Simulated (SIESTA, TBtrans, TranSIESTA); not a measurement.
# Transport through 11 atomic layers of InP(001), P-terminated, between Al(100) leads (relaxed at zero bias, lead layers held)

Aim: how much does the transmission of 11 atomic layers of InP(001), P-terminated, between Al(100) leads (relaxed at zero bias, lead layers held) hang on the level of theory, and what does each level cost? The current runs along the third cell vector; the first and last atoms are layers of the leads.

Program: SIESTA 5.4.2, TranSIESTA 5.4.2 and TBtrans 5.4.2. Level of theory: PBE, numerical atomic orbitals (DZP), PseudoDojo norm-conserving files converted to PSML; other levels are named step by step, in the first sound run; inputs show where later runs differ. Results are calculated unless marked as measured.

Report form: the programs' logs are mostly left out.

## 1. The starting structure

The cell holds 37 atoms: 26 Al, 6 P and 5 In. Its edges and angles: a = 4.040 Å, b = 4.040 Å, c = 42.135 Å, α = 90.0°, β = 90.0°, γ = 90.0°. Regions: left electrode layer, 8 atoms (8 Al); scattering region, 21 atoms (10 Al, 6 P and 5 In); right electrode layer, 8 atoms (8 Al). The structure's axis is c.

## 2. Relaxing the channel

The cell was put together by a script, and a conductance hangs on how the channel binds, so the channel relaxes first, in a cell of fixed length. The input lists the atoms that are held; the electrode layers are among them, since they must match the electrode run.

RELAX.fdf

```
SystemLabel RELAX
NumberOfAtoms 37
NumberOfSpecies 3
%block ChemicalSpeciesLabel
  1 13 Al
  2 15 P
  3 49 In
%endblock ChemicalSpeciesLabel
LatticeConstant 1.0 Ang
%block LatticeVectors
  4.040000 0.000000 0.000000
  0.000000 4.040000 0.000000
  0.000000 0.000000 42.135454
%endblock LatticeVectors
AtomicCoordinatesFormat Ang
%block AtomicCoordinatesAndAtomicSpecies
  0.000000 0.000000 1.010000 1
  2.020000 2.020000 1.010000 1
  2.020000 0.000000 3.030000 1
  0.000000 2.020000 3.030000 1
  0.000000 0.000000 5.050000 1
  2.020000 2.020000 5.050000 1
  2.020000 0.000000 7.070000 1
  0.000000 2.020000 7.070000 1
  0.000000 0.000000 9.090000 1
  2.020000 2.020000 9.090000 1
  2.020000 0.000000 11.110000 1
  0.000000 2.020000 11.110000 1
  0.000000 0.000000 12.330328 2
  2.020000 0.000000 13.875808 3
  2.020000 2.020000 15.421288 2
  0.000000 2.020000 16.966767 3
  0.000000 0.000000 18.512247 2
  2.020000 0.000000 20.057727 3
  2.020000 2.020000 21.603207 2
  0.000000 2.020000 23.148687 3
  0.000000 0.000000 24.694167 2
  2.020000 0.000000 26.239647 3
  2.020000 2.020000 27.785127 2
  2.020000 0.000000 29.005454 1
  0.000000 2.020000 29.005454 1
  0.000000 0.000000 31.025454 1
  2.020000 2.020000 31.025454 1
  2.020000 0.000000 33.045454 1
  0.000000 2.020000 33.045454 1
  0.000000 0.000000 35.065454 1
  2.020000 2.020000 35.065454 1
  2.020000 0.000000 37.085454 1
  0.000000 2.020000 37.085454 1
  0.000000 0.000000 39.105454 1
  2.020000 2.020000 39.105454 1
  2.020000 0.000000 41.125454 1
  0.000000 2.020000 41.125454 1
%endblock AtomicCoordinatesAndAtomicSpecies
XC.Functional GGA
XC.Authors PBE
PAO.BasisSize DZP
PAO.EnergyShift 0.01 Ry
PAO.SplitNorm 0.15
Mesh.Cutoff 250 Ry
ElectronicTemperature 800 K
Spin non-polarized
MaxSCFIterations 70
SCF.MustConverge true
SCF.DM.Tolerance 0.001
SCF.H.Tolerance 0.01 eV
SCF.Mixer.Method Pulay
SCF.Mixer.Weight 0.05
SCF.Mixer.History 10
WriteMullikenPop 1
%block kgrid.MonkhorstPack
  4 0 0 0.0
  0 4 0 0.0
  0 0 1 0.0
%endblock kgrid.MonkhorstPack
Diag.ParallelOverK true
MD.TypeOfRun Broyden
MD.Steps 16
MD.MaxForceTol 0.08 eV/Ang
MD.MaxDispl 0.15 Ang
Geometry.Must.Converge false
WriteForces true
WriteMDXmol true
%block Geometry.Constraints
  atom [1 -- 8]
  atom [30 -- 37]
%endblock Geometry.Constraints
```

Run with:

```console
$ OMP_NUM_THREADS=1 mpirun -n 4 siesta RELAX.fdf > relax.out
```

Elapsed: 17 min, on 4 MPI ranks of Arm Neoverse V2, shared host; peak memory 1.9 GiB.

The steps of the relaxation:

| step | energy less that of the first step (eV) |
| --- | --- |
| 1 | 0.0000 |
| 2 | -0.5559 |
| 3 | -1.2910 |
| 4 | -1.3683 |
| 5 | -1.5004 |
| 6 | -1.5695 |
| 7 | -1.5957 |
| 8 | -1.6187 |
| 9 | -1.6287 |

The atoms that moved most (Å):

| atom | dx | dy | dz | length |
| --- | --- | --- | --- | --- |
| Al24 | 0.000 | 0.000 | 0.338 | 0.338 |
| Al11 | 0.000 | 0.000 | -0.327 | 0.327 |
| Al27 | 0.000 | 0.000 | 0.218 | 0.218 |
| In14 | 0.000 | 0.000 | 0.211 | 0.211 |
| In22 | 0.000 | 0.000 | -0.208 | 0.208 |
| Al25 | 0.000 | 0.000 | 0.190 | 0.190 |
| Al9 | 0.000 | 0.000 | -0.187 | 0.187 |
| Al12 | 0.000 | 0.000 | -0.181 | 0.181 |

The relaxed structure:

```cif
data_structure
_symmetry_space_group_name_H-M 'P 1'
_symmetry_Int_Tables_number 1
_cell_length_a 4.0400
_cell_length_b 4.0400
_cell_length_c 42.1355
_cell_angle_alpha 90.000
_cell_angle_beta 90.000
_cell_angle_gamma 90.000
_cell_volume 687.72
loop_
_atom_site_label
_atom_site_type_symbol
_atom_site_fract_x
_atom_site_fract_y
_atom_site_fract_z
_atom_site_occupancy
Al1 Al 0.00000 0.00000 0.02397 1
Al2 Al 0.50000 0.50000 0.02397 1
Al3 Al 0.50000 0.00000 0.07191 1
Al4 Al 0.00000 0.50000 0.07191 1
Al5 Al 0.00000 0.00000 0.11985 1
Al6 Al 0.50000 0.50000 0.11985 1
Al7 Al 0.50000 0.00000 0.16779 1
Al8 Al 0.00000 0.50000 0.16779 1
Al9 Al 0.00000 0.00000 0.21129 1
Al10 Al 0.50000 0.50000 0.21389 1
Al11 Al 0.50000 0.00000 0.25591 1
Al12 Al 0.00000 0.50000 0.25938 1
P13 P 0.00000 0.00000 0.29484 1
In14 In 0.50000 0.00000 0.33433 1
P15 P 0.50000 0.50000 0.36995 1
In16 In 0.00000 0.50000 0.40555 1
P17 P 0.00000 0.00000 0.44078 1
In18 In 0.50000 0.00000 0.47603 1
P19 P 0.50000 0.50000 0.51127 1
In20 In 0.00000 0.50000 0.54652 1
P21 P 0.00000 0.00000 0.58214 1
In22 In 0.50000 0.00000 0.61781 1
P23 P 0.50000 0.50000 0.65742 1
Al24 Al 0.50000 0.00000 0.69642 1
Al25 Al 0.00000 0.50000 0.69290 1
Al26 Al 0.00000 0.00000 0.73870 1
Al27 Al 0.50000 0.50000 0.74150 1
Al28 Al 0.50000 0.00000 0.78585 1
Al29 Al 0.00000 0.50000 0.78618 1
Al30 Al 0.00000 0.00000 0.83221 1
Al31 Al 0.50000 0.50000 0.83221 1
Al32 Al 0.50000 0.00000 0.88015 1
Al33 Al 0.00000 0.50000 0.88015 1
Al34 Al 0.00000 0.00000 0.92809 1
Al35 Al 0.50000 0.50000 0.92809 1
Al36 Al 0.50000 0.00000 0.97603 1
Al37 Al 0.00000 0.50000 0.97603 1
```

This step gave:

| Property | Result |
| --- | --- |
| free energy | -11805.3727 eV |
| Fermi energy | -4.223 eV |
| orbitals | 506 |
| largest force component on a free atom | 0.07237 eV/Å |
| geometry steps | 10 |

The path lists 9 of the run's 10 geometries; the energy of the last one is missing from the table. From the first geometry to the last the energy changes by -1.63 eV.

## 3. The electrode

This step: PBE, numerical atomic orbitals (DZP), PseudoDojo norm-conserving files converted to PSML; periodic bulk run (SIESTA 5.4.2).

System of this step: principal layer of the lead. The structure is cubic, space group Fm-3m (No. 225). The conventional cell has a = 4.040 Å, b = 4.040 Å, c = 4.040 Å, α = 90.00°, β = 90.00°, γ = 90.00°. Nearest to Al lie 12 Al at 2.86 Å.

The half-infinite leads enter through self-energies, which come from the Hamiltonian of one bulk principal layer. This run also gives the lead's Fermi level, to which the junction is matched.

ELEC.fdf

```
SystemLabel ELEC
NumberOfAtoms 8
NumberOfSpecies 3
%block ChemicalSpeciesLabel
  1 13 Al
  2 15 P
  3 49 In
%endblock ChemicalSpeciesLabel
LatticeConstant 1.0 Ang
%block LatticeVectors
  4.040000 0.000000 0.000000
  0.000000 4.040000 0.000000
  0.000000 0.000000 8.080000
%endblock LatticeVectors
AtomicCoordinatesFormat Ang
%block AtomicCoordinatesAndAtomicSpecies
  0.000000 0.000000 1.010000 1
  2.020000 2.020000 1.010000 1
  2.020000 0.000000 3.030000 1
  0.000000 2.020000 3.030000 1
  0.000000 0.000000 5.050000 1
  2.020000 2.020000 5.050000 1
  2.020000 0.000000 7.070000 1
  0.000000 2.020000 7.070000 1
%endblock AtomicCoordinatesAndAtomicSpecies
XC.Functional GGA
XC.Authors PBE
PAO.BasisSize DZP
PAO.EnergyShift 0.01 Ry
PAO.SplitNorm 0.15
Mesh.Cutoff 250 Ry
ElectronicTemperature 300 K
Spin non-polarized
MaxSCFIterations 200
SCF.MustConverge true
SCF.DM.Tolerance 0.0001
SCF.H.Tolerance 0.001 eV
SCF.Mixer.Method Pulay
SCF.Mixer.Weight 0.05
SCF.Mixer.History 10
WriteMullikenPop 1
%block kgrid.MonkhorstPack
  6 0 0 0.0
  0 6 0 0.0
  0 0 12 0.0
%endblock kgrid.MonkhorstPack
Diag.ParallelOverK true
TS.HS.Save true
TS.DE.Save true
```

Run with:

```console
$ OMP_NUM_THREADS=1 mpirun -n 4 siesta ELEC.fdf > dzp.lead.out
```

Elapsed: 14 s, on 4 MPI ranks; peak memory 0.9 GiB.

Numbers from this step:

| Quantity | Value |
| --- | --- |
| free energy | -503.9435 eV |
| Fermi energy | -4.674 eV |
| orbitals | 104 |
| largest coupling past the next principal layer | 0 eV |

SIESTA lists orbital radii in bohr. The longest on the lead's atoms, 7.97 bohr, is 4.22 Å, so two such orbitals overlap up to 8.43 Å; the nearest atoms of layers two apart are 10.30 Å apart. The projectors of the pseudopotentials let the Hamiltonian reach a little farther than the overlap.

The open system couples each principal layer to its neighbours alone. The stored Hamiltonian has no element past the next layer.

## 4. Self-consistent junction, 0 V

This step: PBE, numerical atomic orbitals (DZP), PseudoDojo norm-conserving files converted to PSML; open system by non-equilibrium Green functions (TranSIESTA 5.4.2).

System of this step: 11 atomic layers of InP(001), P-terminated, between Al(100) leads as built, then relaxed. The cell holds 37 atoms: 26 Al, 6 P and 5 In. Its edges and angles: a = 4.040 Å, b = 4.040 Å, c = 42.135 Å, α = 90.0°, β = 90.0°, γ = 90.0°. Regions: left electrode layer, 8 atoms (8 Al); scattering region, 21 atoms (10 Al, 6 P and 5 In); right electrode layer, 8 atoms (8 Al). The structure's axis is c.

The scattering region is made self-consistent with the leads attached; the density comes from a contour in the complex plane, and the charge is free to flow in or out.

DEV.fdf

```
SystemLabel DEV
NumberOfAtoms 37
NumberOfSpecies 3
%block ChemicalSpeciesLabel
  1 13 Al
  2 15 P
  3 49 In
%endblock ChemicalSpeciesLabel
LatticeConstant 1.0 Ang
%block LatticeVectors
  4.040000 0.000000 0.000000
  0.000000 4.040000 0.000000
  0.000000 0.000000 42.135454
%endblock LatticeVectors
AtomicCoordinatesFormat Ang
%block AtomicCoordinatesAndAtomicSpecies
  0.000000 0.000000 1.010000 1
  2.020000 2.020000 1.010000 1
  2.020000 0.000000 3.030000 1
  0.000000 2.020000 3.030000 1
  0.000000 0.000000 5.050000 1
  2.020000 2.020000 5.050000 1
  2.020000 0.000000 7.070000 1
  0.000000 2.020000 7.070000 1
  0.000000 0.000000 8.902646 1
  2.020000 2.020000 9.012399 1
  2.020000 0.000000 10.782850 1
  -0.000000 2.020000 10.928989 1
  0.000000 -0.000000 12.423282 2
  2.020000 -0.000000 14.086949 3
  2.020000 2.020000 15.587841 2
  -0.000000 2.020000 17.088130 3
  -0.000000 0.000000 18.572569 2
  2.020000 0.000000 20.057644 3
  2.020000 2.020000 21.542798 2
  0.000000 2.020000 23.027676 3
  -0.000000 -0.000000 24.528703 2
  2.020000 0.000000 26.031628 3
  2.020000 2.020000 27.700608 2
  2.020000 0.000000 29.343930 1
  0.000000 2.020000 29.195651 1
  0.000000 0.000000 31.125456 1
  2.020000 2.020000 31.243478 1
  2.020000 0.000000 33.112073 1
  0.000000 2.020000 33.125979 1
  0.000000 0.000000 35.065454 1
  2.020000 2.020000 35.065454 1
  2.020000 0.000000 37.085454 1
  0.000000 2.020000 37.085454 1
  0.000000 0.000000 39.105454 1
  2.020000 2.020000 39.105454 1
  2.020000 0.000000 41.125454 1
  0.000000 2.020000 41.125454 1
%endblock AtomicCoordinatesAndAtomicSpecies
XC.Functional GGA
XC.Authors PBE
PAO.BasisSize DZP
PAO.EnergyShift 0.01 Ry
PAO.SplitNorm 0.15
Mesh.Cutoff 250 Ry
ElectronicTemperature 300 K
Spin non-polarized
MaxSCFIterations 200
SCF.MustConverge true
SCF.DM.Tolerance 0.002
SCF.H.Tolerance 0.03 eV
TS.SCF.DM.Tolerance 0.0001
TS.SCF.H.Tolerance 2.205e-04 Ry
SCF.Mixer.Method Pulay
SCF.Mixer.Weight 0.05
SCF.Mixer.History 10
WriteMullikenPop 1
%block kgrid.MonkhorstPack
  6 0 0 0.0
  0 6 0 0.0
  0 0 2 0.0
%endblock kgrid.MonkhorstPack
%block TS.Elecs
  Left
  Right
%endblock TS.Elecs
%block TS.Elec.Left
  HS ELEC.TSHS
  DM-init bulk
  chemical-potential Left
  semi-inf-direction -A3
  electrode-position 1
  bulk true
  Eta 0.0001 eV
  Out-of-core true
  tbt.Out-of-core false
%endblock TS.Elec.Left
%block TS.Elec.Right
  HS ELEC.TSHS
  DM-init bulk
  chemical-potential Right
  semi-inf-direction +A3
  electrode-position end -1
  bulk true
  Eta 0.0001 eV
  Out-of-core true
  tbt.Out-of-core false
%endblock TS.Elec.Right
%block TS.ChemPots
  Left
  Right
%endblock TS.ChemPots
%block TS.ChemPot.Left
  mu V/2
  contour.eq
    begin
      C-Left
      T-Left
    end
%endblock TS.ChemPot.Left
%block TS.Contour.C-Left
  part circle
  from -40.0 eV + V/2 to -10 kT + V/2
  points 25
  method g-legendre
%endblock TS.Contour.C-Left
%block TS.Contour.T-Left
  part tail
  from prev to inf
  points 10
  method g-fermi
%endblock TS.Contour.T-Left
%block TS.ChemPot.Right
  mu -V/2
  contour.eq
    begin
      C-Right
      T-Right
    end
%endblock TS.ChemPot.Right
%block TS.Contour.C-Right
  part circle
  from -40.0 eV - V/2 to -10 kT - V/2
  points 25
  method g-legendre
%endblock TS.Contour.C-Right
%block TS.Contour.T-Right
  part tail
  from prev to inf
  points 10
  method g-fermi
%endblock TS.Contour.T-Right
TS.Elecs.Neglect.Principal true
TS.Contours.Eq.Pole 2.5 eV
%block TS.Contours.nEq
  neq
%endblock TS.Contours.nEq
%block TS.Contour.nEq.neq
  part line
  from -|V|/2 - 5 kT to |V|/2 + 5 kT
  delta 0.02 eV
  method mid-rule
%endblock TS.Contour.nEq.neq
Diag.ParallelOverK true
SaveElectrostaticPotential true
DM.UseSaveDM true
SolutionMethod transiesta
TS.Voltage 0 eV
TS.SCF.dQ.Converge false
TS.Contours.nEq.Eta 0.005 eV
```

Run with:

```console
$ OMP_NUM_THREADS=1 mpirun -n 4 siesta DEV.fdf > dzp.scf0.out
```

The job ended after 11 min (4 MPI ranks; peak memory 1.9 GiB).

Numbers from this step:

```yaml
orbitals: 506
excess_charge_of_the_open_region: -0.0166 e
```

The open region is not held to a fixed charge; it ends 0.017 electron under neutrality, which is small.

## 5. Transmission at zero bias

This step: PBE, numerical atomic orbitals (DZP), PseudoDojo norm-conserving files converted to PSML; open system by non-equilibrium Green functions (TBtrans 5.4.2).

With the Hamiltonian fixed, the transmission follows on an energy grid along the real axis; no further self-consistency is needed.

TBT.fdf

```
TS.Voltage 0 eV
%block TBT.k
  12 0 0 0.0
  0 12 0 0.0
  0 0 1 0.0
%endblock TBT.k
%block TBT.Contour.line
  from -0.62 eV to 0.62 eV
  delta 0.04 eV
  method mid-rule
%endblock TBT.Contour.line
TBT.T.Bulk true
TBT.DOS.Gf true
TBT.T.Eig 0
TBT.Elecs.Eta 0.0001 eV
%include DEV.fdf
```

Run with:

```console
$ OMP_NUM_THREADS=1 mpirun -n 4 tbtrans TBT.fdf > dzp.tbt0.out
```

The job ended after 83 s (4 MPI ranks; peak memory 0.27 GiB).

This step gave:

```yaml
transmission_at_the_fermi_level: 0.01152
open_channels_of_the_lead: 3.173
conductance: 0.01317 G₀
conductance_per_area: 6.25e12 S/m²
```

One spin. Table of transmission by energy, zero at the Fermi level:

| energy (eV) | transmission |
| --- | --- |
| -0.600 | 0.00359 |
| -0.560 | 0.00329 |
| -0.480 | 0.00511 |
| -0.440 | 0.00484 |
| -0.360 | 0.00526 |
| -0.320 | 0.00650 |
| -0.240 | 0.0107 |
| -0.200 | 0.0203 |
| -0.160 | 0.0170 |
| -0.080 | 0.0189 |
| -0.040 | 0.0138 |
| 0.000 | 0.0115 |
| 0.040 | 0.0117 |
| 0.080 | 0.0184 |
| 0.160 | 0.0206 |
| 0.200 | 0.0212 |
| 0.240 | 0.0213 |
| 0.320 | 0.0198 |
| 0.360 | 0.0440 |
| 0.440 | 0.0382 |
| 0.480 | 0.0572 |
| 0.560 | 0.0488 |
| 0.600 | 0.0521 |

At the mean Fermi level; k in fractions of b1, b2. Transmission by k, the first 40 of 74 rows:

| k1 | k2 | weight | t |
| --- | --- | --- | --- |
| -0.4167 | 0 | 0.01389 | 0.009063 |
| -0.3333 | 0 | 0.01389 | 0.03809 |
| -0.25 | 0 | 0.01389 | 0.02842 |
| -0.1667 | 0 | 0.01389 | 0.01616 |
| -0.08333 | 0 | 0.01389 | 0.08753 |
| 0 | 0 | 0.006944 | 0.2186 |
| 0.5 | 0 | 0.006944 | 3.33e-8 |
| -0.4167 | 0.08333 | 0.01389 | 3.82e-4 |
| -0.3333 | 0.08333 | 0.01389 | 0.03075 |
| -0.25 | 0.08333 | 0.01389 | 0.001266 |
| -0.1667 | 0.08333 | 0.01389 | 0.001418 |
| -0.08333 | 0.08333 | 0.01389 | 0.01281 |
| 0 | 0.08333 | 0.01389 | 0.09338 |
| 0.08333 | 0.08333 | 0.01389 | 0.01281 |
| 0.1667 | 0.08333 | 0.01389 | 0.001418 |
| 0.25 | 0.08333 | 0.01389 | 0.001266 |
| 0.3333 | 0.08333 | 0.01389 | 0.03075 |
| 0.4167 | 0.08333 | 0.01389 | 3.82e-4 |
| 0.5 | 0.08333 | 0.01389 | 0.009386 |
| -0.4167 | 0.1667 | 0.01389 | 7.45e-4 |
| -0.3333 | 0.1667 | 0.01389 | 0.001575 |
| -0.25 | 0.1667 | 0.01389 | 0.003349 |
| -0.1667 | 0.1667 | 0.01389 | 0.00347 |
| -0.08333 | 0.1667 | 0.01389 | 0.001499 |
| 0 | 0.1667 | 0.01389 | 0.01786 |
| 0.08333 | 0.1667 | 0.01389 | 0.001499 |
| 0.1667 | 0.1667 | 0.01389 | 0.00347 |
| 0.25 | 0.1667 | 0.01389 | 0.003349 |
| 0.3333 | 0.1667 | 0.01389 | 0.001575 |
| 0.4167 | 0.1667 | 0.01389 | 7.45e-4 |
| 0.5 | 0.1667 | 0.01389 | 0.002708 |
| -0.4167 | 0.25 | 0.01389 | 6.00e-4 |
| -0.3333 | 0.25 | 0.01389 | 0.004117 |
| -0.25 | 0.25 | 0.01389 | 0.002074 |
| -0.1667 | 0.25 | 0.01389 | 0.003317 |
| -0.08333 | 0.25 | 0.01389 | 0.001487 |
| 0 | 0.25 | 0.01389 | 0.03337 |
| 0.08333 | 0.25 | 0.01389 | 0.001487 |
| 0.1667 | 0.25 | 0.01389 | 0.003317 |
| 0.25 | 0.25 | 0.01389 | 0.002074 |

Mulliken DOS an atom, one spin over height of the atomic layer and energy from the Fermi level.

Values in states/eV, 22 rows by 16 columns, each cell a mean:
```
0.164 0.215 0.171 0.159 0.062 0.054 0.033 0.033 0.034 0.054 0.063 0.161 0.172 0.214 0.181 0.167
0.177 0.229 0.173 0.156 0.060 0.049 0.031 0.030 0.031 0.049 0.060 0.155 0.168 0.216 0.181 0.168
0.238 0.366 0.276 0.309 0.144 0.084 0.043 0.030 0.033 0.052 0.072 0.175 0.176 0.234 0.200 0.182
0.172 0.221 0.171 0.150 0.060 0.044 0.028 0.025 0.029 0.055 0.097 0.208 0.193 0.255 0.214 0.184
0.245 0.262 0.268 0.229 0.095 0.064 0.039 0.026 0.031 0.045 0.063 0.162 0.188 0.218 0.186 0.168
0.165 0.209 0.153 0.143 0.062 0.039 0.024 0.019 0.024 0.037 0.057 0.136 0.150 0.199 0.178 0.161
0.169 0.221 0.179 0.162 0.071 0.043 0.028 0.022 0.036 0.061 0.100 0.216 0.207 0.253 0.210 0.196
0.176 0.202 0.159 0.140 0.063 0.039 0.025 0.019 0.027 0.041 0.069 0.161 0.179 0.209 0.185 0.184
0.182 0.211 0.157 0.143 0.068 0.042 0.023 0.019 0.024 0.038 0.064 0.145 0.166 0.200 0.192 0.187
0.202 0.227 0.171 0.143 0.062 0.037 0.023 0.018 0.023 0.039 0.069 0.149 0.171 0.214 0.196 0.186
0.164 0.190 0.130 0.105 0.044 0.025 0.016 0.011 0.017 0.027 0.046 0.108 0.135 0.194 0.196 0.189
0.167 0.195 0.129 0.114 0.058 0.032 0.016 0.011 0.017 0.024 0.042 0.099 0.122 0.179 0.177 0.168
0.163 0.188 0.123 0.100 0.046 0.028 0.022 0.014 0.019 0.054 0.098 0.149 0.149 0.220 0.209 0.191
0.156 0.184 0.122 0.098 0.043 0.022 0.015 0.009 0.015 0.022 0.043 0.094 0.118 0.183 0.193 0.183
0.156 0.184 0.122 0.096 0.043 0.022 0.016 0.010 0.017 0.023 0.045 0.099 0.125 0.186 0.188 0.172
0.150 0.179 0.118 0.089 0.041 0.020 0.014 0.008 0.015 0.021 0.042 0.090 0.118 0.180 0.177 0.157
0.151 0.184 0.123 0.089 0.040 0.019 0.013 0.007 0.014 0.019 0.040 0.086 0.117 0.177 0.169 0.149
0.154 0.182 0.124 0.091 0.042 0.019 0.014 0.008 0.014 0.019 0.042 0.089 0.122 0.178 0.169 0.148
0.161 0.182 0.120 0.086 0.041 0.019 0.014 0.007 0.015 0.020 0.044 0.093 0.126 0.180 0.179 0.157
0.160 0.175 0.116 0.079 0.038 0.017 0.012 0.006 0.013 0.017 0.040 0.084 0.118 0.173 0.176 0.151
0.163 0.176 0.114 0.074 0.036 0.015 0.011 0.006 0.012 0.016 0.037 0.075 0.113 0.169 0.175 0.148
0.184 0.189 0.119 0.073 0.036 0.015 0.011 0.005 0.011 0.015 0.035 0.070 0.111 0.167 0.177 0.148
```
Columns: height of the atomic layer (Å) from 8.96 to 33.1 (not evenly spaced); rows upwards: energy from the Fermi level (eV) from -0.6 to 0.6.

One spin. Table of open channels of the lead by energy, zero at the Fermi level:

| energy (eV) | open channels of the lead |
| --- | --- |
| -0.600 | 3.06 |
| -0.560 | 3.01 |
| -0.480 | 3.01 |
| -0.440 | 3.01 |
| -0.360 | 3.12 |
| -0.320 | 3.14 |
| -0.240 | 3.20 |
| -0.200 | 3.26 |
| -0.160 | 3.26 |
| -0.080 | 3.31 |
| -0.040 | 3.31 |
| 0.000 | 3.17 |
| 0.040 | 3.23 |
| 0.080 | 3.23 |
| 0.160 | 3.13 |
| 0.200 | 3.13 |
| 0.240 | 3.13 |
| 0.320 | 3.35 |
| 0.360 | 3.35 |
| 0.440 | 3.30 |
| 0.480 | 3.33 |
| 0.560 | 3.55 |
| 0.600 | 3.66 |

One spin; device region. Table of density of states, device by energy, zero at the Fermi level; read off at these points:

energy (eV), density of states, device (states/eV) and a bar from the least value:
```
   -0.600       2.26 ##
   -0.560       2.16 
   -0.480       2.21 #
   -0.440       2.23 #
   -0.360       2.19 #
   -0.320       2.24 #
   -0.240       2.30 ##
   -0.200       2.41 ####
   -0.160       2.38 ####
   -0.080       2.87 ###########
   -0.040       2.49 #####
    0.000       2.34 ###
    0.040       2.63 #######
    0.080       3.03 ##############
    0.160       2.86 ###########
    0.200       2.73 #########
    0.240       3.53 ######################
    0.320       2.63 #######
    0.360       3.63 #######################
    0.440       3.49 #####################
    0.480       4.07 ##############################
    0.560       2.82 ##########
    0.600       2.90 ############
```

The conductance is 0.0132 G0. That is a thermal mean; T at the Fermi level itself gives 0.0115 G0, and T(E) is not smooth near it. By hand: With G0 = 2e²/h = 77.48 µS, G = 0.0132 × 77.48 µS = 1.02 µS, a resistance of 980 kΩ a cell. Per area that is a resistance of 0.160 Ω µm². The largest transmission lies at normal incidence, 0.22.

(Continued in part 2 of 2.)

[Logs are printed without paths, hosts, clocks, repeated set-up lines and the standing remarks that a program may print on its own settings, such as how far it seeks lower states.]

[Hosts, paths, dates, database ids (printed as entryN), source tags and the programs' standing remarks are cut or masked in the printed files.]
